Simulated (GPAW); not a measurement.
```json
{"subject": "A C chain with two Li atoms in line: transmission at several levels", "lattice_ang": [[9.0, 0.0, 0.0], [0.0, 9.0, 0.0], [0.0, 0.0, 20.9774]], "atoms": [["C", 0.5, 0.5, 0.0305], ["C", 0.5, 0.5, 0.0915], ["C", 0.5, 0.5, 0.1525], ["C", 0.5, 0.5, 0.2136], ["C", 0.5, 0.5, 0.2746], ["C", 0.5, 0.5, 0.3356], ["Li", 0.5, 0.5, 0.4297], ["Li", 0.5, 0.5, 0.5703], ["C", 0.5, 0.5, 0.6644], ["C", 0.5, 0.5, 0.7254], ["C", 0.5, 0.5, 0.7864], ["C", 0.5, 0.5, 0.8475], ["C", 0.5, 0.5, 0.9085], ["C", 0.5, 0.5, 0.9695]], "method": "GPAW LCAO, PAW setups; Landauer transmission from Green's functions with principal layers (ASE), zero bias (and 1 further level or step)", "program": "GPAW 26.7.0", "settings_of_one_run": "DZP basis, PBE, grid spacing 0.2 Å, smearing width 0.1 eV, energies (-2, 2, 0.05) eV, broadening 0.0001 eV, 1×1×4 SCF mesh, 22 k-points along the leads, period 5.12 Å, temperature 200 K, bias (0.1, 0.2, 0.5, 1, 1.5, 2) V", "cost": "6 runs, 4.9 min in all on 1 thread of Arm Neoverse V1, shared host (the runs of this entry)", "notes": "The geometry was built from estimated bond lengths and not relaxed, so the numbers describe this model structure. The currents use the zero-bias T(E) throughout, which holds only while the bias is small against the distance to the nearest feature.", "results": {"conductance": "3.7e-5 G₀", "transmission_at_the_fermi_level_mean_of_the_spins": "3.7e-5", "thermopower": "-6.29 μV/K"}}
```

```json
{"subject": "Ballistic transport through an In chain with a Ge atom bridging one bond, cheap and dear", "lattice_ang": [[9.0, 0.0, 0.0], [0.0, 9.0, 0.0], [0.0, 0.0, 29.7]], "atoms": [["In", 0.5, 0.5, 0.0497], ["In", 0.5, 0.5, 0.149], ["In", 0.5, 0.5, 0.2483], ["In", 0.5, 0.5, 0.3476], ["In", 0.5, 0.5, 0.447], ["Ge", 0.7339, 0.5, 0.5], ["In", 0.5, 0.5, 0.553], ["In", 0.5, 0.5, 0.6524], ["In", 0.5, 0.5, 0.7517], ["In", 0.5, 0.5, 0.851], ["In", 0.5, 0.5, 0.9503]], "method": "GPAW LCAO, PAW setups; Landauer transmission from Green's functions with principal layers (ASE), zero bias (and 1 further level or step)", "program": "GPAW 26.7.0", "settings_of_one_run": "DZP basis, PBE, grid spacing 0.2 Å, smearing width 0.1 eV, energies (-2, 2, 0.05) eV, broadening 0.0001 eV, 1×1×3 SCF mesh, 13 k-points along the leads, period 8.85 Å, temperature 200 K, bias (0.1, 0.2, 0.5, 1, 1.5, 2) V", "cost": "6 runs, 6.2 min in all on 1 thread of Arm Neoverse V1, shared host (the runs of this entry)", "notes": "The geometry was built from estimated bond lengths and not relaxed, so the numbers describe this model structure. Spin-orbit coupling is left out, which matters for the heavy atoms here. The currents use the zero-bias T(E) throughout, which holds only while the bias is small against the distance to the nearest feature.", "results": {"conductance": "0.816 G₀", "transmission_at_the_fermi_level_mean_of_the_spins": "0.829", "thermopower": "-7.55 μV/K"}}
```

[Logs are printed without paths, hosts, clocks, repeated set-up lines and the standing remarks that a program may print on its own settings, such as how far it seeks lower states.]

[Hosts, paths, dates, database ids (printed as entryN), source tags and the programs' standing remarks are cut or masked in the printed files.]
